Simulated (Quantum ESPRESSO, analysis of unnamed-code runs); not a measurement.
# Vibrations at B_Si-H in Si (Fd-3m) from displaced atoms (Quantum ESPRESSO)

Aim: the highest vibrational modes at B_Si-H in Si (Fd-3m), charge 0, from forces under small displacements. Model: a cell of 64 host atoms with 1 B put on a site of the host and 1 H added.

Program: Quantum ESPRESSO 7.5. Level of theory: Quantum ESPRESSO plane-wave DFT, PBE, GBRV 1.5 PBE potentials; relaxation and finite-displacement force constants of a defect supercell. Results are calculated unless marked as measured.

### 1. The starting structure

The cell holds 65 atoms: 63 Si, 1 B and 1 H. Cell: a = 10.936 Å, b = 10.936 Å, c = 10.936 Å, α = 90.0°, β = 90.0°, γ = 90.0°. It derives from Si. Nearest the centre at fractional (0.438, 0.438, 0.562): H65 at 0.02 Å, B57 at 1.19 Å, Si16 at 1.19 Å, Si61 at 2.97 Å, Si12 at 2.98 Å, Si27 at 2.98 Å, Si42 at 2.99 Å, Si38 at 2.99 Å.

The host's cell was relaxed beforehand at this level; the supercell's shortest repeat is 10.9 Å, and it is sampled at the zone centre.

### 2. Relaxation

Harmonic modes want a structure without forces; the start is slightly displaced and has no symmetry.

Input file pw.in:

```
&CONTROL
  calculation = 'relax'
  prefix = 'pwscf'
  outdir = './tmp'
  pseudo_dir = './pseudo'
  tprnfor = .true.
  disk_io = 'low'
  nstep = 90
  forc_conv_thr = 0.00047
  etot_conv_thr = 0.0001
/
&SYSTEM
  ibrav = 0
  nat = 65
  ntyp = 3
  ecutwfc = 45
  ecutrho = 360
  nbnd = 136
  occupations = 'smearing'
  smearing = 'fd'
  degauss = 0.00073499
  nosym = .true.
/
&ELECTRONS
  conv_thr = 6d-08
  electron_maxstep = 100
  mixing_beta = 0.5
/
&IONS
  ion_dynamics = 'bfgs'
/
ATOMIC_SPECIES
Si    28.0850 si_pbe_v1.uspp.F.UPF
B     10.8100 b_pbe_v1.4.uspp.F.UPF
H      1.0080 h_pbe_v1.4.uspp.F.UPF
CELL_PARAMETERS angstrom
  10.9364689377    0.0000000000    0.0000000000
   0.0000000000   10.9364689377    0.0000000000
   0.0000000000    0.0000000000   10.9364689377
ATOMIC_POSITIONS crystal
Si     0.0000016872    0.0004097468   -0.0003759959
Si    -0.0012214982    0.2493763927    0.2486398994
Si     0.2500824904    0.0018381828    0.2493249103
Si     0.2491489828    0.2506718467    0.0004894912
Si     0.1251445817    0.1237238092    0.1249598794
Si     0.1259536486    0.3731563320    0.3743723535
Si     0.3723923630    0.1232313244    0.3724739538
Si     0.3746775589    0.3732616238    0.1253720548
Si     0.0002149932   -0.0002563866    0.4965481184
Si    -0.0007388485    0.2499334781    0.7501554098
Si     0.2479013303   -0.0006552663    0.7486579045
Si     0.2488906329    0.2514550839    0.4988924195
Si     0.1249553946    0.1262129919    0.6241995582
Si     0.1248467943    0.3751515080    0.8750874804
Si     0.3733197650    0.1251044307    0.8768637050
Si     0.3728780015    0.3761786931    0.6251637010
Si    -0.0008798138    0.5027436870    0.0010454833
Si    -0.0016448941    0.7501022033    0.2507909631
Si     0.2497410744    0.5009366509    0.2499087676
Si     0.2509151686    0.7519730170   -0.0009267099
Si     0.1252786164    0.6243645468    0.1251745560
Si     0.1233716940    0.8742054543    0.3747309059
Si     0.3762327067    0.6265707383    0.3731847050
Si     0.3739101020    0.8758872655    0.1222672810
Si    -0.0006352643    0.4998665654    0.5017240688
Si     0.0009455573    0.7495512079    0.7494944768
Si     0.2496568425    0.5020896087    0.7494129390
Si     0.2495834848    0.7504835963    0.4998343563
Si     0.1247294133    0.6234719924    0.6249841976
Si     0.1243916027    0.8765994117    0.8758957487
Si     0.3749668856    0.6259167233    0.8745338492
Si     0.3764430522    0.8749925942    0.6258001427
Si     0.4982294652    0.0004754917   -0.0023154696
Si     0.4972084286    0.2495823923    0.2487656972
Si     0.7502250079    0.0030788136    0.2488592435
Si     0.7491442253    0.2502817234    0.0006761963
Si     0.6247580489    0.1247175546    0.1259634686
Si     0.6257130834    0.3735822538    0.3748913982
Si     0.8750483980    0.1235537133    0.3753563844
Si     0.8738232630    0.3763332457    0.1252643622
Si     0.5001224890   -0.0008106296    0.4998373198
Si     0.4972599754    0.2484482092    0.7504976558
Si     0.7470805471    0.0011611726    0.7476051276
Si     0.7510379106    0.2488403519    0.5010684313
Si     0.6251796072    0.1228921419    0.6267132798
Si     0.6269773848    0.3749097448    0.8746243080
Si     0.8747807332    0.1236625222    0.8765067753
Si     0.8742553923    0.3749297894    0.6239119481
Si     0.4991413045    0.4982475260    0.0017241433
Si     0.4997886600    0.7513248174    0.2500182755
Si     0.7490475854    0.4995519323    0.2492316107
Si     0.7500109164    0.7494852998   -0.0004113600
Si     0.6231092050    0.6238933641    0.1272686356
Si     0.6240793648    0.8735542494    0.3754626626
Si     0.8769301553    0.6230057215    0.3747140002
Si     0.8741331033    0.8725846599    0.1260079945
B      0.4999678453    0.5000979866    0.4989681613
Si     0.5006237628    0.7492603225    0.7498040000
Si     0.7484799562    0.4983320447    0.7518317592
Si     0.7493044766    0.7504000565    0.4999536545
Si     0.6243949438    0.6243033021    0.6258641947
Si     0.6245859711    0.8747922863    0.8750304782
Si     0.8766136492    0.6259333602    0.8755247584
Si     0.8742270292    0.8731045499    0.6263023352
H      0.4388255382    0.4373070103    0.5632432250
K_POINTS gamma
```

On the command line:

```bash
> OMP_NUM_THREADS=1 mpirun -n 4 pw.x -in pw.in > pw.out
```

What it wrote:

```text
[shortened: banners, details of potentials and solvers, and blank lines are left out]
     gamma-point specific algorithms are used
     bravais-lattice index     =            0
     lattice parameter (alat)  =      20.6669  a.u.
     unit-cell volume          =    8827.3017 (a.u.)^3
     number of atoms/cell      =           65
     number of atomic types    =            3
     number of electrons       =       256.00
     number of Kohn-Sham states=          136
     kinetic-energy cutoff     =      45.0000  Ry
     charge density cutoff     =     360.0000  Ry
     scf convergence threshold =      6.0E-08
     mixing beta               =       0.5000
     number of iterations used =            8  plain     mixing
     energy convergence thresh.=      1.0E-04
     force convergence thresh. =      4.7E-04
     Exchange-correlation=  SLA  PW   PBX  PBC
                           (   1   4   3   4   0   0   0)
     nstep                     =           90
     crystal axes: (cart. coord. in units of alat)
               a(1) = (   1.000000   0.000000   0.000000 )
               a(2) = (   0.000000   1.000000   0.000000 )
               a(3) = (   0.000000   0.000000   1.000000 )
     PseudoPot. # 1 for Si read from file:
     si_pbe_v1.uspp.F.UPF
     Pseudo is Ultrasoft + core correction, Zval =  4.0
[...]
PseudoPot. # 2 for B  read from file:
     b_pbe_v1.4.uspp.F.UPF
     Pseudo is Ultrasoft + core correction, Zval =  3.0
     PseudoPot. # 3 for H  read from file:
     h_pbe_v1.4.uspp.F.UPF
     Pseudo is Ultrasoft, Zval =  1.0
     atomic species   valence    mass     pseudopotential
     Si                4.00    28.08500     Si( 1.00)
     B                 3.00    10.81000     B ( 1.00)
     H                 1.00     1.00800     H ( 1.00)
     No symmetry found
     site n.     atom                  positions (alat units)
         1        Si     tau(   1) = (   0.0000017   0.0004097  -0.0003760  )
         2        Si     tau(   2) = (  -0.0012215   0.2493764   0.2486399  )
         3        Si     tau(   3) = (   0.2500825   0.0018382   0.2493249  )
         4        Si     tau(   4) = (   0.2491490   0.2506718   0.0004895  )
[...]
number of k points=     1  Fermi-Dirac smearing, width (Ry)=  0.0007
                       cart. coord. in units 2pi/alat
        k(    1) = (   0.0000000   0.0000000   0.0000000), wk =   2.0000000
     Dense  grid:   509179 G-vectors     FFT dimensions: ( 125, 125, 125)
     Smooth grid:   180047 G-vectors     FFT dimensions: (  90,  90,  90)
     starting charge     255.9574, renormalised to     256.0000
     Self-consistent Calculation
     iteration #  1     ecut=    45.00 Ry     beta= 0.50
     total energy              =    -611.30791932 Ry
     estimated scf accuracy    <       2.10405686 Ry
     iteration #  2     ecut=    45.00 Ry     beta= 0.50
     total energy              =    -611.30544535 Ry
     estimated scf accuracy    <       0.42371817 Ry
     iteration #  3     ecut=    45.00 Ry     beta= 0.50
     total energy              =    -611.31567714 Ry
     estimated scf accuracy    <       0.17173070 Ry
[...]
estimated scf accuracy    <       0.00000179 Ry
[... 141 further cycles ...]
     iteration #  5     ecut=    45.00 Ry     beta= 0.50
     total energy              =    -611.58447036 Ry
     estimated scf accuracy    <       0.00000001 Ry
     iteration #  6     ecut=    45.00 Ry     beta= 0.50
     total energy              =    -611.58447036 Ry
     estimated scf accuracy    <          9.7E-10 Ry
     iteration #  7     ecut=    45.00 Ry     beta= 0.50
     End of self-consistent calculation
          k = 0.0000 0.0000 0.0000 ( 22513 PWs)   bands (ev):
    -5.8665  -4.9424  -4.8140  -4.7829  -4.7826  -4.7582  -4.7580  -4.0849
    -3.9132  -3.8849  -3.8849  -3.8500  -3.8354  -3.8349  -3.8283  -3.8282
    -3.8130  -3.7863  -3.7860  -3.6061  -3.5553  -3.5459  -3.5457  -2.0336
    -1.8771  -1.8012  -1.8009  -1.7616  -1.7615  -1.7246  -1.6590  -1.6457
[...]
the Fermi energy is     6.1852 ev
!    total energy              =    -611.58447036 Ry
     estimated scf accuracy    <          1.7E-10 Ry
     smearing contrib. (-TS)   =      -0.00000000 Ry
     internal energy E=F+TS    =    -611.58447036 Ry
     The total energy is F=E-TS. E is the sum of the following terms:
     one-electron contribution =     155.45205128 Ry
     hartree contribution      =      38.09017547 Ry
     xc contribution           =    -274.61867450 Ry
     ewald contribution        =    -530.50802261 Ry
     convergence has been achieved in   7 iterations
     Forces acting on atoms (cartesian axes, Ry/au):
     atom    1 type  1   force =     0.00019823    0.00041644   -0.00030607
     atom    2 type  1   force =     0.00012204   -0.00013699   -0.00017953
     atom    3 type  1   force =    -0.00008407    0.00010055   -0.00007152
     atom    4 type  1   force =    -0.00012368   -0.00005761    0.00026703
[...]
Total force =     0.002418     Total SCF correction =     0.000020
     Energy error            =      1.5E-05 Ry
     Gradient error          =      6.4E-04 Ry/Bohr
     number of scf cycles    =  18
     number of bfgs steps    =  17
     energy             old  =    -611.5844555522 Ry
     energy             new  =    -611.5844703600 Ry
     CASE: energy            _new < energy            _old
     new trust radius        =       0.0023464692 bohr
     new conv_thr            =       0.0000000006 Ry
ATOMIC_POSITIONS (crystal)
Si              -0.0006968651       -0.0004313072        0.0001865291
Si              -0.0006099718        0.2504632886        0.2502843146
Si               0.2500608163       -0.0001569708        0.2502534283
Si               0.2492240045        0.2495983176        0.0012477700
[...]
Self-consistent Calculation
     iteration #  1     ecut=    45.00 Ry     beta= 0.50
     total energy              =    -611.58447854 Ry
     estimated scf accuracy    <       0.00000244 Ry
     iteration #  2     ecut=    45.00 Ry     beta= 0.50
     total energy              =    -611.58447889 Ry
     estimated scf accuracy    <       0.00000085 Ry
     iteration #  3     ecut=    45.00 Ry     beta= 0.50
     total energy              =    -611.58447907 Ry
     estimated scf accuracy    <       0.00000016 Ry
[...]
estimated scf accuracy    <       0.00000004 Ry
     iteration #  5     ecut=    45.00 Ry     beta= 0.50
     total energy              =    -611.58447908 Ry
     estimated scf accuracy    <       0.00000001 Ry
     iteration #  6     ecut=    45.00 Ry     beta= 0.50
     total energy              =    -611.58447909 Ry
     estimated scf accuracy    <          6.8E-10 Ry
     iteration #  7     ecut=    45.00 Ry     beta= 0.50
     End of self-consistent calculation
          k = 0.0000 0.0000 0.0000 ( 22513 PWs)   bands (ev):
    -5.8665  -4.9421  -4.8149  -4.7822  -4.7821  -4.7584  -4.7582  -4.0844
    -3.9137  -3.8844  -3.8844  -3.8508  -3.8346  -3.8343  -3.8286  -3.8285
    -3.8128  -3.7869  -3.7867  -3.6063  -3.5552  -3.5457  -3.5455  -2.0313
    -1.8776  -1.8015  -1.8010  -1.7620  -1.7618  -1.7254  -1.6592  -1.6454
[...]
the Fermi energy is     6.1836 ev
!    total energy              =    -611.58447909 Ry
     estimated scf accuracy    <          3.0E-10 Ry
     smearing contrib. (-TS)   =      -0.00000000 Ry
     internal energy E=F+TS    =    -611.58447909 Ry
     The total energy is F=E-TS. E is the sum of the following terms:
     one-electron contribution =     155.45219988 Ry
     hartree contribution      =      38.09014786 Ry
     xc contribution           =    -274.61863951 Ry
     ewald contribution        =    -530.50818732 Ry
     convergence has been achieved in   7 iterations
     Forces acting on atoms (cartesian axes, Ry/au):
     atom    1 type  1   force =     0.00017665    0.00036681   -0.00032950
     atom    2 type  1   force =     0.00010744   -0.00008143   -0.00004611
     atom    3 type  1   force =     0.00001747    0.00017274    0.00006957
     atom    4 type  1   force =    -0.00001725    0.00006108    0.00026276
[...]
Total force =     0.001963     Total SCF correction =     0.000032
     Energy error            =      8.7E-06 Ry
     Gradient error          =      3.8E-04 Ry/Bohr
     bfgs converged in  19 scf cycles and  18 bfgs steps
     (criteria: energy <  1.0E-04 Ry, force <  4.7E-04 Ry/Bohr)
     End of BFGS Geometry Optimization
     Final energy             =    -611.5844790855 Ry
Begin final coordinates
ATOMIC_POSITIONS (crystal)
Si              -0.0006968651       -0.0004313072        0.0001865291
Si              -0.0006099718        0.2504632886        0.2502843146
Si               0.2500608163       -0.0001569708        0.2502534283
Si               0.2492240045        0.2495983176        0.0012477700
[...]
End final coordinates
   JOB DONE.
```

Run time: 17 min. Hardware: 4 MPI ranks of Arm Neoverse V1, shared host; peak memory 3.6 GiB; 67 min of CPU time.

The steps of the relaxation:

| step | energy less that of the first step (eV) |
| --- | --- |
| 0 | 0.0000 |
| 1 | -1.9249 |
| 2 | -2.7501 |
| 3 | -2.9395 |
| 4 | -3.0649 |
| 5 | -3.1037 |
| 6 | -3.1325 |
| 7 | -3.1481 |
| 8 | -3.1538 |
| 9 | -3.1601 |
| 10 | -3.1627 |
| 11 | -3.1643 |
| 12 | -3.1660 |
| 13 | -3.1675 |
| 14 | -3.1687 |
| 15 | -3.1694 |
| 16 | -3.1697 |
| 17 | -3.1699 |
| 18 | -3.1700 |

The atoms that moved most (Å):

| atom | dx | dy | dz | length |
| --- | --- | --- | --- | --- |
| B57 | 0.179 | 0.180 | -0.171 | 0.306 |
| Si16 | -0.147 | -0.179 | 0.162 | 0.283 |
| Si38 | -0.100 | 0.175 | 0.088 | 0.220 |
| Si23 | 0.142 | -0.109 | 0.109 | 0.209 |
| Si61 | -0.085 | -0.080 | -0.172 | 0.208 |
| H65 | 0.089 | 0.087 | -0.088 | 0.153 |
| Si44 | -0.060 | 0.069 | -0.028 | 0.096 |
| Si34 | 0.042 | 0.061 | 0.056 | 0.093 |

From the first step to the last the energy fell by 3.170 eV, and the largest move was 0.31 Å (B57).

### 3. Displaced atoms

Forces at +u and −u give one row of force constants by a central difference; the threshold is tighter, since small differences of forces are read.

6 atoms, those nearest to the centre (Si16, Si23, Si38, B57, Si61 and H65) are moved by ±0.015 Å along x, y and z, one at a time: 36 runs. The first:

Input file pw.in:

```
&CONTROL
  calculation = 'scf'
  prefix = 'pwscf'
  outdir = './tmp'
  pseudo_dir = './pseudo'
  tprnfor = .true.
  disk_io = 'low'
/
&SYSTEM
  ibrav = 0
  nat = 65
  ntyp = 3
  ecutwfc = 45
  ecutrho = 360
  nbnd = 136
  occupations = 'smearing'
  smearing = 'fd'
  degauss = 0.00073499
  nosym = .true.
/
&ELECTRONS
  conv_thr = 1d-09
  electron_maxstep = 100
  mixing_beta = 0.5
  startingpot = 'file'
  startingwfc = 'file'
/
ATOMIC_SPECIES
Si    28.0850 si_pbe_v1.uspp.F.UPF
B     10.8100 b_pbe_v1.4.uspp.F.UPF
H      1.0080 h_pbe_v1.4.uspp.F.UPF
CELL_PARAMETERS angstrom
  10.9364689377    0.0000000000    0.0000000000
   0.0000000000   10.9364689377    0.0000000000
   0.0000000000    0.0000000000   10.9364689377
ATOMIC_POSITIONS crystal
Si    -0.0006968651   -0.0004313072    0.0001865291
Si    -0.0006099718    0.2504632886    0.2502843146
[... 13 atom lines left out ...]
Si     0.3608375852    0.3597803825    0.6399889141
[... 6 atom lines left out ...]
Si     0.3891906668    0.6166212653    0.3831763867
[... 14 atom lines left out ...]
Si     0.6165304654    0.3896077260    0.3829572969
[... 18 atom lines left out ...]
B      0.5163518923    0.5165402908    0.4833132268
[... 3 atom lines left out ...]
Si     0.6166324577    0.6169444370    0.6101266316
[... 3 atom lines left out ...]
H      0.4470048205    0.4452465621    0.5551765295
K_POINTS gamma
```

What it wrote:

```text
[shortened: banners, details of potentials and solvers, and blank lines are left out]
[banner, memory and clock lines left out]
     gamma-point specific algorithms are used
     bravais-lattice index     =            0
     lattice parameter (alat)  =      20.6669  a.u.
     unit-cell volume          =    8827.3017 (a.u.)^3
     number of atoms/cell      =           65
     number of atomic types    =            3
     number of electrons       =       256.00
     number of Kohn-Sham states=          136
     kinetic-energy cutoff     =      45.0000  Ry
     charge density cutoff     =     360.0000  Ry
     scf convergence threshold =      1.0E-09
     mixing beta               =       0.5000
     number of iterations used =            8  plain     mixing
     Exchange-correlation=  SLA  PW   PBX  PBC
                           (   1   4   3   4   0   0   0)
     crystal axes: (cart. coord. in units of alat)
               a(1) = (   1.000000   0.000000   0.000000 )
[...]
The initial density is read from file :
     ./tmp/pwscf.save/charge-density
     Self-consistent Calculation
     iteration #  1     ecut=    45.00 Ry     beta= 0.50
     total energy              =    -611.58334903 Ry
     estimated scf accuracy    <       0.00283648 Ry
     iteration #  2     ecut=    45.00 Ry     beta= 0.50
[...]
total energy              =    -611.58436608 Ry
     estimated scf accuracy    <          2.8E-09 Ry
     iteration # 11     ecut=    45.00 Ry     beta= 0.50
[...]
k = 0.0000 0.0000 0.0000 ( 22513 PWs)   bands (ev):
    -5.8669  -4.9462  -4.8159  -4.7823  -4.7810  -4.7582  -4.7581  -4.0919
[...]
the Fermi energy is     6.1881 ev
!    total energy              =    -611.58436608 Ry
     estimated scf accuracy    <          5.4E-10 Ry
[...]
convergence has been achieved in  11 iterations
     Forces acting on atoms (cartesian axes, Ry/au):
     atom    1 type  1   force =     0.00015246    0.00040021   -0.00036284
[...]
Total force =     0.009498     Total SCF correction =     0.000046
```

Elapsed: 64 s, on 4 MPI ranks; peak memory 3.7 GiB.

Force on H65 when it is itself moved (eV/Å):

| move | Fx | Fy | Fz |
| --- | --- | --- | --- |
| −x | 0.0711 | 0.0705 | -0.0716 |
| +x | -0.0649 | -0.0529 | 0.0521 |
| −y | 0.0644 | 0.0780 | -0.0720 |
| +y | -0.0590 | -0.0599 | 0.0528 |
| −z | -0.0592 | -0.0538 | 0.0593 |
| +z | 0.0645 | 0.0711 | -0.0791 |

The 36 runs took 38 min together.

### 4. The modes

The force constants among the moved atoms are symmetrised, corrected on the diagonal by the sum over all atoms, weighted by the masses and diagonalised.

Frequencies (cm⁻¹): 232, 237, 237, 306, 306, 330, 341, 357, 357, 369, 370, 373, 388, 390, 536, 637, 638, 1876.

The highest, neighbours within 1.3 cm⁻¹ together:

| mode (cm⁻¹) | modes | mostly on | share |
| --- | --- | --- | --- |
| 1876 | 1 | H65 | 0.98 |
| 638 | 2 | B57 | 0.81 |
| 536 | 1 | B57 | 0.78 |
| 390 | 1 | H65 | 0.51 |
| 388 | 1 | H65 | 0.50 |
| 373 | 1 | 4 Si atoms | 0.99 |
| 369 | 2 | Si16 | 0.97 |
| 357 | 2 | 3 Si atoms | 0.99 |

With one mass changed (modes that lie mostly on that atom and can be followed):

| atom | new mass (u) | mode (cm⁻¹) | with the new mass (cm⁻¹) | old over new |
| --- | --- | --- | --- | --- |
| H65 | 2.014 | 1876 | 1339 | 1.402 |

### 5. What came out

* atoms displaced: 6
* highest modes: 1876, 638 (2 modes), 536, 390 cm⁻¹
* highest mode lies on: H65, share 0.98

**Reading.** The highest mode lies at 1876 cm⁻¹, with a share of 0.98 on H65. In the relaxed cell the nearest neighbours of H65 are B57 at 1.34 Å, Si16 at 1.63 Å and Si61 at 2.71 Å. A mass of 2.01 u on H65 moves the 1876 cm⁻¹ mode to 1339 cm⁻¹, a ratio of 1.402 against 1.414 for the atom alone on a fixed wall. The host's spectrum isn't part of this session; modes inside it are discrete here only because the other atoms are held. The runs told in this session's steps took 55 min of wall time together, on 4 MPI ranks. Limits: harmonic modes at zero temperature, one cell at the zone centre, and PBE's own bond lengths, which move frequencies by a few per cent; hydrogen in a bridge or a short hydrogen bond is strongly anharmonic, and modes on the outer displaced atoms depend on the cut.

[Logs are printed without paths, hosts, clocks, repeated set-up lines and the standing remarks that a program may print on its own settings, such as how far it seeks lower states.]

[Hosts, paths, dates, database ids (printed as entryN), source tags and the programs' standing remarks are cut or masked in the printed files.]
